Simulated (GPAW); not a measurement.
## C/Ag(111): dipole along the normal against field, fitted and tested on a withheld row

System: C/Ag(111), 4 Ag and 1 C in the cell. Cell as run: a = 2.892, b = 2.892, c = 24.755 Å, angles 90.0, 90.0, 60.0°, 5 atoms. From the study “Screening of a field by C/Ag(111)”.

Method: GPAW, PAW setups; slab in vacuum, relaxation; induced dipole against applied field (GPAW 26.7.0). Settings shared by all rows: cutoff 500 eV. The in-plane lattice was kept as typed, which isn't the functional's own and leaves some strain; spin-orbit coupling and temperature are left out.

Results; the value marked ? is withheld:

| field (V/Å) | dipole along the normal (e·Å) |
| --- | --- |
| -0.2 | ? |
| -0.1 | -0.1351 |
| -0.05 | -0.1127 |
| 0 | -0.0900 |
| 0.05 | -0.0673 |
| 0.1 | -0.0448 |

What dipole along the normal should the row at field = -0.2 V/Å hold? Fit a suitable law to the other rows.

**Law.** In a weak field the induced dipole is proportional to the field, so the points should lie on a straight line whose intercept is the permanent dipole. In symbols, p = c0 + c1 F, with dipole along the normal in e·Å.

**Fit.** Least squares on 5 rows: the means are -2.7756e-18 for F and -0.08998 for the value; the sums about the means are Sxx = 0.025 and Sxy = 0.0113. So c1 = Sxy/Sxx = 0.452 and c0 = -0.08998 − c1 × (-2.7756e-18) = -0.08998.

| field (V/Å) | computed | fit | computed − fit |
| --- | --- | --- | --- |
| -0.1 | -0.1351 | -0.13518 | 0.00008 |
| -0.05 | -0.1127 | -0.11258 | -0.00012 |
| 0 | -0.0900 | -0.08998 | -0.00002 |
| 0.05 | -0.0673 | -0.06738 | 0.00008 |
| 0.1 | -0.0448 | -0.04478 | -0.00002 |

The slope, 0.452 e Å²/V, is the response of the cell; times 14.40 eV Å it is a polarisability volume α of 6.51 Å³. Over the cell's area of 7.243 Å², 4πα/A = 11.3 Å, which in a slab model is d (1 − 1/ε).

**Prediction.** At field = -0.2 V/Å the law predicts -0.18038 e·Å. The computed value is -0.1800 e·Å, 0.00038 above the prediction (0.2 % of it). The row lies beyond the fitted rows, so this is an extrapolation. The miss is 5.1 times the rms residual of the fit, 0.00007.

Wall times in the study that this comes from, which may hold more runs than are used here (GPAW, whole script, PBE, Ag4C, 5 atoms, k-mesh 12×12, cutoff 500 eV): 6 runs, 9.5 to 20 min each, on 1 thread of Arm Neoverse N1, shared host.

[Hosts, paths, dates, database ids (printed as entryN), source tags and the programs' standing remarks are cut or masked in the printed files.]
